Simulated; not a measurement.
# A ladder of settings on C(110) slab, H on both faces (210 atoms)

Aim: see how far forces, energy and gap of C(110) slab, H on both faces (210 atoms) move when the settings change, and what each change costs. A setting counts as converged where the r.m.s. difference of forces stays under 1 % of the r.m.s. force.

Calculated with an electronic-structure code; Kohn-Sham DFT, PBE+D3(BJ), PAW (set soft_2), plane waves.

## Step 1: Set-up

The cell holds 210 atoms: 150 C and 60 H. Its edges and angles: a = 12.611 Å, b = 10.701 Å, c = 16.824 Å, α = 90.0°, β = 90.0°, γ = 90.0°. It derives from C (diamond-structure). Diamond-structure C (a = 3.567 Å), (110) slab of 5 atomic planes, 5 x 3 surface cells, H on the broken bonds of both faces, 10 Å of vacuum; displaced by a Gaussian of 0.02 Å. Regions: slab, 150 atoms (150 C); hydrogen, 60 atoms (60 H). Vacuum lies along c.

Before any run, some limits are plain. Beside vacuum, support functions can miss their usual error bounds without a warning. The Brillouin zone is sampled at Γ only, in a cell whose shortest periodic width is 11 Å.

## Step 2: Plane-wave single point

The first run fixes the reference, at a cutoff of 420 eV.

Input file input.yaml:

```yaml
crystal:
  lattice:
    - [12.61125, 0.0, 0.0]
    - [0.0, 10.701, 0.0]
    - [0.0, 0.0, 16.82446]
  atoms:
    - { symbol: C, position: [0.90005, 0.16548, 0.34901] }
    - { symbol: C, position: [0.00114, 0.08398, 0.35019] }
    - { symbol: C, position: [0.99968, 0.99988, 0.42574] }
    - { symbol: C, position: [0.90261, 0.25105, 0.42522] }
    - { symbol: C, position: [0.89751, 0.16807, 0.50141] }
    - { symbol: C, position: [0.9995, 0.08571, 0.50029] }
    - { symbol: C, position: [0.99882, 0.00189, 0.57494] }
    - { symbol: C, position: [0.89947, 0.24786, 0.57636] }
    - { symbol: C, position: [0.9011, 0.16902, 0.6503] }
    - { symbol: C, position: [0.00054, 0.08319, 0.64943] }
    - { symbol: C, position: [0.10044, 0.16602, 0.35211] }
    - { symbol: C, position: [0.1997, 0.08534, 0.35041] }
    - { symbol: C, position: [0.19938, 0.00174, 0.42562] }
    - { symbol: C, position: [0.10172, 0.24752, 0.4232] }
    - { symbol: C, position: [0.10173, 0.17061, 0.50148] }
    - { symbol: C, position: [0.19924, 0.08455, 0.49981] }
    - { symbol: C, position: [0.20268, 0.99958, 0.57535] }
    - { symbol: C, position: [0.10078, 0.25413, 0.57634] }
    - { symbol: C, position: [0.09857, 0.16814, 0.65147] }
    - { symbol: C, position: [0.2018, 0.08391, 0.64821] }
    - { symbol: C, position: [0.89991, 0.50073, 0.35003] }
    - { symbol: C, position: [0.00129, 0.41677, 0.34951] }
    - { symbol: C, position: [0.99913, 0.33191, 0.42428] }
    - { symbol: C, position: [0.90123, 0.58673, 0.42378] }
    - { symbol: C, position: [0.90258, 0.49776, 0.49838] }
    - { symbol: C, position: [0.99846, 0.41801, 0.49932] }
    - { symbol: C, position: [0.00248, 0.33866, 0.57518] }
    - { symbol: C, position: [0.90075, 0.58478, 0.57795] }
    - { symbol: C, position: [0.89813, 0.49636, 0.64879] }
    - { symbol: C, position: [0.99788, 0.41842, 0.65088] }
    - { symbol: C, position: [0.30266, 0.16652, 0.34952] }
    - { symbol: C, position: [0.39956, 0.08321, 0.35099] }
    [... 172 atom lines left out ...]
    - { symbol: H, position: [0.50207, 0.89303, 0.70335] }
    - { symbol: H, position: [0.59844, 0.69289, 0.70405] }
    - { symbol: H, position: [0.70366, 0.89464, 0.30031] }
    - { symbol: H, position: [0.8003, 0.69693, 0.29542] }
    - { symbol: H, position: [0.70117, 0.89073, 0.70266] }
    - { symbol: H, position: [0.80016, 0.69525, 0.70139] }
kpoints:
  mp_grid: { grid: [1, 1, 1] }
hamiltonian:
  xc: pbe
  dispersion: d3bj
scf:
  occupations: { method: fixed }
output:
  forces: true
  populations: true
  dos:
    method: { smearing: { sigma: 0.15 } }
    de: 0.1
    projected:
      site_lists:
        C: [C]
        H: [H]
        hydrogen: [150, 151, 152, 153, 154, 155, 156, 157, 158, 159, 160, 161, 162, 163, 164, 165, 166, 167, 168, 169, 170, 171, 172, 173, 174, 175, 176, 177, 178, 179, 180, 181, 182, 183, 184, 185, 186, 187, 188, 189, 190, 191, 192, 193, 194, 195, 196, 197, 198, 199, 200, 201, 202, 203, 204, 205, 206, 207, 208, 209]
  eigenvalues: true
  write_density: true
  write_potential: true
  volumetric_format: npy
```

On the command line:

```bash
> dft run input.yaml --threads 4 --pin off --max-ram 8192MiB --backend cpu --events-out ev --progress --plain --runs-dir out
```

Numbers of over 12 decimals in the logs are rounded to 6 here.

The log of the run:

```text
Engine: dft, aarch64-unknown-linux-gnu
Pseudopotentials: kind: paw
Pseudopotential: C, paw, valence charge 4, recommended cutoff 420 eV (normal), C.paw
Pseudopotential: H, paw, valence charge 1, recommended cutoff 420 eV (normal), H.paw
[... 5 lines on functional and potentials left out ...]
Crystal: 210 atoms, lattice volume = 2270.511 Å³
Basis set: ecut = 420 eV, 44373 PW (Γ), exchange–correlation on 180×144×240 points (8 copies of the dense FFT grid, shifted against one another)
Bands: 540, of which v1, the nominal top of the filled ones, is band 330 counted from 1 (329 counted from 0)
Symmetry: 1 space group operations
Space group: P1 (ITA 1), of the structure as read, at distance tolerance 1.3e-4 Å
k-points: 1
[... 5 lines on functional and potentials left out ...]
Initial density: superposition of atomic densities (neutral atoms: chi_scale 0, normalization atom), corrected by the library's trained network
Initial wavefunctions: pseudopotential atomic-orbital guess
Functional: x = pbe(κ = 0.804, μ = 0.219515), c = pbe(β = 0.066725)
SCF iter   1: F=—  HF=-38606.779632 eV  |F-HF|=—  |Δ(HF+E_count)|=         —  Δρ=4.37e-3  dr2=1.23e0  ethr=1.77e-3  ⟨swp⟩=5.0  Hψ=2267  notcnv=0  defer=208
preconditioner: auto → Resta (q_TF=auto, 2.221 Å⁻¹)  ε∞=2.5  [insulator: Δε(μ)=2.547 eV  Ē_g=16.178 eV  n_scr=432 (ndim 8)  ℏωp=20.0 eV  f_vac=0.472  ε∞_Penn≈2.5  vacuum switching on, ρ_ref=1.9e-2 e/Å³]
SCF iter   2: F=—  HF=-38606.519662 eV  |F-HF|=—  |Δ(HF+E_count)|=   2.60e-1  Δρ=2.92e-3  dr2=1.66e-1  ethr=1.87e-4  ⟨swp⟩=2.0  Hψ=714  notcnv=0  defer=208
SCF iter   3: F=—  HF=-38606.501249 eV  |F-HF|=—  |Δ(HF+E_count)|=   1.84e-2  Δρ=9.78e-4  dr2=2.54e-2  ethr=2.52e-5  ⟨swp⟩=3.0  Hψ=490  notcnv=0  defer=208
SCF iter   4: F=—  HF=-38606.499936 eV  |F-HF|=—  |Δ(HF+E_count)|=   1.31e-3  Δρ=1.98e-4  dr2=6.82e-4  ethr=3.85e-6  ⟨swp⟩=4.0  Hψ=617  notcnv=0  defer=208
SCF iter   5: F=—  HF=-38606.500399 eV  |F-HF|=—  |Δ(HF+E_count)|=   4.63e-4  Δρ=9.08e-5  dr2=1.99e-4  ethr=1.03e-7  ⟨swp⟩=3.0  Hψ=672  notcnv=0  defer=208
SCF iter   6: F=—  HF=-38606.500420 eV  |F-HF|=—  |Δ(HF+E_count)|=   2.13e-5  Δρ=1.70e-5  dr2=5.42e-6  ethr=3.02e-8  ⟨swp⟩=2.0  Hψ=659  notcnv=0  defer=208
SCF iter   7: F=—  HF=-38606.502840 eV  |F-HF|=—  |Δ(HF+E_count)|=   2.42e-3  Δρ=5.60e-6  dr2=7.16e-7  ethr=8.22e-10  ⟨swp⟩=3.0  Hψ=861  notcnv=0  defer=208
SCF iter   8: F=-38606.502840 eV  HF=-38606.502840 eV  |F-HF|=4.04e-9  |Δ(HF+E_count)|=   6.46e-8  Δρ=1.32e-6  dr2=3.77e-8  ethr=1.52e-11  ⟨swp⟩=35.0  Hψ=7326  notcnv=0
SCF 1 converged in 8 iterations: F = -38606.502840 eV  dr2 = 3.77e-8
  greatest PAW one-centre occupation: 0.658 electrons in one spin orbital (limit 2), on the C atom at site 110 (counted from 0), in its partial waves of l = 0
WARN: The output density's exchange-correlation potential varies sharply where the density is thin. Do not read a vacuum level from v_tot or v_xc, or from such a field of the output density. On a cell that repeats whose density bears no net charge and no dipole along the vacuum's axis use v_es (v_loc + v_h of the components); [...]
SCF converged after 8 iterations
Free energy (F): -38606.502840 eV
Harris-Foulkes:  -38606.502840 eV  (|F-HF|=4.04e-9)
Internal energy: -38606.502840 eV  (E = F + TS)
E sigma→0 (E₀):  -38606.502840 eV
Fermi energy:    3.302899 eV
--- Per-component energies (eV) ---
  E_band       = -3438.481384
  E_kinetic    = 14704.545283
  E_local      = -290673.665455  (includes V_loc(G=0)·N_el)
  E_nonlocal   = 4116.063171
  E_hartree    = 139619.616634
  E_xc         = -7854.795999
  E_vxc        = -9774.940774  (∫ρ·V_xc dr)
  E_paw        = -14923.916783  (= ΣΔE_a)
  E_vpaw       = -1049.631571  (= ΣTr[D̂ρ^β])
  E_aug_tail   = -0.082633  (compensation charges beyond the density's cutoff)
  E_ewald      = 116431.423233
  E_disp       = -25.690291  (pairwise vdW)
  E_smearing   = -0.000000  (= −TS)
  E_closure    = -0.000000  (closes the sum)
  Σ components = -38606.502840   (vs F -38606.502840, Δ=0.00e0)
--- Forces (eV/Å), atoms counted from 1 ---
  atom   1  C      0.41465628    -0.68077582     2.18830393
  atom   2  C     -0.75024485     0.33546592     0.20006048
  atom   3  C      0.42785277     0.61476159    -0.32787940
  atom   4  C     -2.13300814    -0.76522575    -0.27656432
  atom   5  C      1.27452466    -0.57471977    -0.85512286
  atom   6  C      0.16969510    -0.09953325     0.28771220
  atom   7  C     -0.20499228    -0.08026007     0.28466006
  atom   8  C      0.60096026     1.66133454    -0.55019520
  atom   9  C     -0.48601885    -2.47934299    -0.62723393
  atom  10  C     -0.42424289     2.29623994    -0.26622211
  atom  11  C      0.08272119    -1.37315752    -0.81092805
  atom  12  C      0.53280677     0.27039088     0.39085965
  atom  13  C      0.13067620    -0.91496945    -1.00702239
  atom  14  C     -0.51668828     1.68121504     2.04707952
[...]
atom 209  H     -0.09027556     0.79097316     1.13453198
  atom 210  H     -0.00004124    -1.69380555     2.71663236
  max |Σ_I F_I| component: 1.04e-4 eV/Å
--- Band table (eV) ---
  k-point 0: bands = ["-17.3497", "-16.6340", "-16.6064", "-16.3469", [... 524 levels ...], "12.8692", "12.8950", "12.9017", "12.9225", "12.9338", "12.9541", "13.0007", "13.0535", "13.0830", "13.2060", "13.2581", "13.2836"]
--- Löwdin populations: 210 sites ---
  site symbol       q [e]
     0      C      4.1269
     1      C      4.1144
     2      C      3.9813
[...]
209      H      0.8196
  spilling = 0.005221 (of n_electrons = 660.000000)
```

Wall time 82 s (4 threads of Arm Neoverse V1, shared host); peak memory 3.2 GiB; 5.3 min of CPU time.

In the SCF lines HF is the Harris–Foulkes energy and dr2 the Hartree energy of the density residual, in eV; the loop may stop once dr2 is under the threshold and the program's other checks hold. Hψ counts applications of the Hamiltonian.

The program notes that the exchange-correlation potential is rough where the density is thin.

Numbers from this run:

* free energy: -38606.5028 eV
* free energy per atom: -183.8405 eV/atom
* SCF cycles: 8
* r.m.s. force component: 0.9967 eV/Å
* longest force: 5.423 eV/Å
* Fermi energy: 3.303 eV
* gap (highest filled to lowest empty level): 2.107 eV
* potential in mid-vacuum, over the Fermi level: 3.165 eV
* potential 4.5 Å over the upper face: 3.168 eV
* potential 4.5 Å under the lower face: 3.165 eV
* spilling of the projection: 0.005221

The r.m.s. force component of 1.00 eV/Å sets the scale for the differences below.

## Step 3: Functional revPBE+D3(BJ)

This functional strengthens the gradient correction of exchange, which tends to weaken binding against PBE. Besides, the parameters of the dispersion term change with the functional.

This step: Kohn-Sham DFT, revPBE+D3(BJ), PAW (set soft_2), plane waves.

input.yaml: that of step 2 with these lines changed.

```diff
@@ -10,3 +10,3 @@
 hamiltonian:
-  xc: pbe
+  xc: revpbe
   dispersion: d3bj
@@ -26,4 +26 @@
   eigenvalues: true
-  write_density: true
-  write_potential: true
-  volumetric_format: npy
```

The log of the run:

```text
[...]
Crystal: 210 atoms, lattice volume = 2270.511 Å³
Basis set: ecut = 420 eV, 44373 PW (Γ), exchange–correlation on 180×144×240 points (8 copies of the dense FFT grid, shifted against one another)
Bands: 540, of which v1, the nominal top of the filled ones, is band 330 counted from 1 (329 counted from 0)
Symmetry: 1 space group operations
[...]
k-points: 1
[...]
SCF iter   1: F=—  HF=-38776.858201 eV  |F-HF|=—  |Δ(HF+E_count)|=         —  Δρ=5.34e-3  dr2=1.26e0  ethr=1.77e-3  ⟨swp⟩=5.0  Hψ=2266  notcnv=0  defer=208
[...]
SCF iter   7: F=—  HF=-38776.574643 eV  |F-HF|=—  |Δ(HF+E_count)|=   7.21e-7  Δρ=4.41e-6  dr2=3.89e-7  ethr=1.74e-9  ⟨swp⟩=2.0  Hψ=658  notcnv=0  defer=208
SCF iter   8: F=-38776.574643 eV  HF=-38776.574643 eV  |F-HF|=1.28e-8  |Δ(HF+E_count)|=   2.34e-7  Δρ=1.20e-6  dr2=3.12e-8  ethr=1.52e-11  ⟨swp⟩=29.0  Hψ=5610  notcnv=0
SCF 1 converged in 8 iterations: F = -38776.574643 eV  dr2 = 3.12e-8
[...]
SCF converged after 8 iterations
Free energy (F): -38776.574643 eV
[...]
Internal energy: -38776.574643 eV  (E = F + TS)
E sigma→0 (E₀):  -38776.574643 eV
Fermi energy:    3.401322 eV
[...]
Σ components = -38776.574643   (vs F -38776.574643, Δ=0.00e0)
--- Forces (eV/Å), atoms counted from 1 ---
  atom   1  C      0.41733905    -0.60662410     2.13823461
  atom   2  C     -0.75768962     0.26854896     0.14649522
  atom   3  C      0.43668364     0.61898684    -0.30198409
  atom   4  C     -2.14688042    -0.77609098    -0.25077222
[...]
atom 210  H      0.00057782    -1.66781982     2.67276063
  max |Σ_I F_I| component: 6.99e-5 eV/Å
--- Band table (eV) ---
[...]
--- Löwdin populations: 210 sites ---
  site symbol       q [e]
     0      C      4.1241
     1      C      4.1116
     2      C      3.9812
[...]
209      H      0.8203
  spilling = 0.005369 (of n_electrons = 660.000000)
```

Run time: 78 s. Hardware: 4 threads; peak memory 3.2 GiB; 5 min of CPU time.

Forces differ from the reference by 33 meV/Å r.m.s., 3.3 % of their size; the gap by -0.080 eV.

## Step 4: Cutoff 200 eV

The basis is cut, and this run measures the price in accuracy. It goes from 420 to 200 eV.

This step: Kohn-Sham DFT, PBE+D3(BJ), PAW (set soft_2), plane waves.

input.yaml: that of step 3 with these lines changed.

```diff
@@ -10,3 +10,3 @@
 hamiltonian:
-  xc: revpbe
+  xc: pbe
   dispersion: d3bj
@@ -16,3 +16,3 @@
   forces: true
-  populations: true
+  populations: intrinsic
   dos:
@@ -26 +26,3 @@
   eigenvalues: true
+basis:
+  ecutwfc: "200 eV"
```

The log of the run:

```text
Warning: basis.ecutwfc = 200 eV is below the records' recommended 420 eV, and the density's cutoff is lower with it unless basis.ecutrho_ratio is high enough to keep the records' density cutoff: compare with a run at a higher cutoff
[...]
Crystal: 210 atoms, lattice volume = 2270.511 Å³
Basis set: ecut = 200 eV, 14579 PW (Γ), exchange–correlation on 120×100×160 points (8 copies of the dense FFT grid, shifted against one another)
Bands: 540, of which v1, the nominal top of the filled ones, is band 330 counted from 1 (329 counted from 0)
Symmetry: 1 space group operations
[...]
k-points: 1
[...]
SCF iter   1: F=—  HF=-38354.456811 eV  |F-HF|=—  |Δ(HF+E_count)|=         —  Δρ=4.34e-2  dr2=1.51e1  ethr=1.77e-3  ⟨swp⟩=5.0  Hψ=2267  notcnv=0  defer=208
[...]
SCF iter   9: F=-38351.617227 eV  HF=-38351.617227 eV  |F-HF|=3.00e-8  |Δ(HF+E_count)|=   8.08e-8  Δρ=8.78e-7  dr2=3.87e-8  ethr=1.52e-11  ⟨swp⟩=29.0  Hψ=5535  notcnv=0
SCF 1 converged in 9 iterations: F = -38351.617227 eV  dr2 = 3.87e-8
[...]
SCF converged after 9 iterations
Free energy (F): -38351.617227 eV
[...]
Internal energy: -38351.617227 eV  (E = F + TS)
E sigma→0 (E₀):  -38351.617227 eV
Fermi energy:    3.923986 eV
[...]
--- Forces (eV/Å), atoms counted from 1 ---
  atom   1  C      0.40307945     0.12858147     0.86079290
  atom   2  C     -0.70768317    -0.40058668    -0.94775844
  atom   3  C      0.45709778     0.60218445    -0.35441467
  atom   4  C     -1.98065942    -0.79729055    -0.30692573
  atom   5  C      1.11510225    -0.48939647    -0.82011436
  atom   6  C      0.22139172    -0.01127479     0.23474743
  atom   7  C     -0.25739043    -0.00724909     0.21425482
  atom   8  C      0.82160360     1.61902226    -0.46864818
  atom   9  C     -0.48207668    -1.60382291     0.66612752
  atom  10  C     -0.42645359     1.37647846     0.95062990
  atom  11  C      0.04007828    -0.53847043    -1.91864032
  atom  12  C      0.54262406    -0.42768738    -0.82188282
  atom  13  C      0.15920690    -0.86497551    -0.92603449
  atom  14  C     -0.54104527     1.54093471     1.81033608
[...]
atom 209  H     -0.09041660     0.66487397     1.03813318
  atom 210  H     -0.00134923    -1.50897702     2.52389539
  max |Σ_I F_I| component: 5.63e-5 eV/Å
--- Band table (eV) ---
[...]
--- intrinsic populations: 210 sites ---
  site symbol       q [e]
     0      C      4.1530
     1      C      4.1385
     2      C      3.9961
[...]
209      H      0.8302
  spilling = -0.000000 (of n_electrons = 660.000000)
```

Wall time 36 s (4 threads); peak memory 1.3 GiB; 2.3 min of CPU time.

The program notes that the cutoff lies under the one recommended for these potentials.

Forces differ from the reference by 452 meV/Å r.m.s., 45 % of their size, far over a tolerance of 1 %; the energy by +1214 meV/atom and the gap by -0.57 eV. The setting is coarser than the default on purpose.

## Step 5: Functional LDA (no dispersion)

LDA has no gradient correction and tends to overbind. Besides, the dispersion term is dropped.

This step: Kohn-Sham DFT, LDA, PAW (set soft_2), plane waves.

input.yaml: that of step 4 with these lines changed.

```diff
@@ -10,4 +10,3 @@
 hamiltonian:
-  xc: pbe
-  dispersion: d3bj
+  xc: lda
 scf:
@@ -16,3 +15,3 @@
   forces: true
-  populations: intrinsic
+  populations: true
   dos:
@@ -26,3 +25 @@
   eigenvalues: true
-basis:
-  ecutwfc: "200 eV"
```

The log of the run:

```text
[...]
Crystal: 210 atoms, lattice volume = 2270.511 Å³
Basis set: ecut = 420 eV, 44373 PW (Γ)
Bands: 540, of which v1, the nominal top of the filled ones, is band 330 counted from 1 (329 counted from 0)
Symmetry: 1 space group operations
[...]
k-points: 1
[...]
SCF iter   1: F=—  HF=-37387.431973 eV  |F-HF|=—  |Δ(HF+E_count)|=         —  Δρ=6.83e-3  dr2=1.83e0  ethr=1.77e-3  ⟨swp⟩=5.0  Hψ=2267  notcnv=0  defer=208
[...]
SCF iter   7: F=—  HF=-37387.015006 eV  |F-HF|=—  |Δ(HF+E_count)|=   8.73e-4  Δρ=7.02e-6  dr2=1.15e-6  ethr=2.70e-9  ⟨swp⟩=2.0  Hψ=859  notcnv=0  defer=208
SCF iter   8: F=-37387.015006 eV  HF=-37387.015006 eV  |F-HF|=2.51e-8  |Δ(HF+E_count)|=   7.94e-8  Δρ=1.79e-6  dr2=7.97e-8  ethr=1.52e-11  ⟨swp⟩=29.0  Hψ=5696  notcnv=0
SCF 1 converged in 8 iterations: F = -37387.015006 eV  dr2 = 7.97e-8
[...]
SCF converged after 8 iterations
Free energy (F): -37387.015006 eV
[...]
Internal energy: -37387.015006 eV  (E = F + TS)
E sigma→0 (E₀):  -37387.015006 eV
Fermi energy:    3.074820 eV
[...]
Σ components = -37387.015006   (vs F -37387.015006, Δ=0.00e0)
--- Forces (eV/Å), atoms counted from 1 ---
  atom   1  C      0.41110719    -0.96317972     2.60953862
  atom   2  C     -0.72366743     0.57962859     0.62343839
  atom   3  C      0.41221555     0.61230972    -0.33757645
  atom   4  C     -2.10026657    -0.74705425    -0.28587187
[...]
atom 210  H     -0.00465503    -1.86307821     2.87455967
  max |Σ_I F_I| component: 5.67e-5 eV/Å
--- Band table (eV) ---
[...]
--- Löwdin populations: 210 sites ---
  site symbol       q [e]
     0      C      4.1371
     1      C      4.1248
     2      C      3.9825
[...]
209      H      0.8157
  spilling = 0.004699 (of n_electrons = 660.000000)
```

The job ended after 75 s (4 threads; peak memory 3 GiB).

Keys that differ from the reference: hamiltonian.dispersion removed and hamiltonian.xc = "lda".

Forces differ from the reference by 167 meV/Å r.m.s., 17 % of their size; the gap by +0.085 eV.

[end of part 1 of 2]

[Logs are printed without paths, hosts, clocks, repeated set-up lines and the standing remarks that a program may print on its own settings, such as how far it seeks lower states.]

[Hosts, paths, dates, database ids (printed as entryN), source tags and the programs' standing remarks are cut or masked in the printed files.]
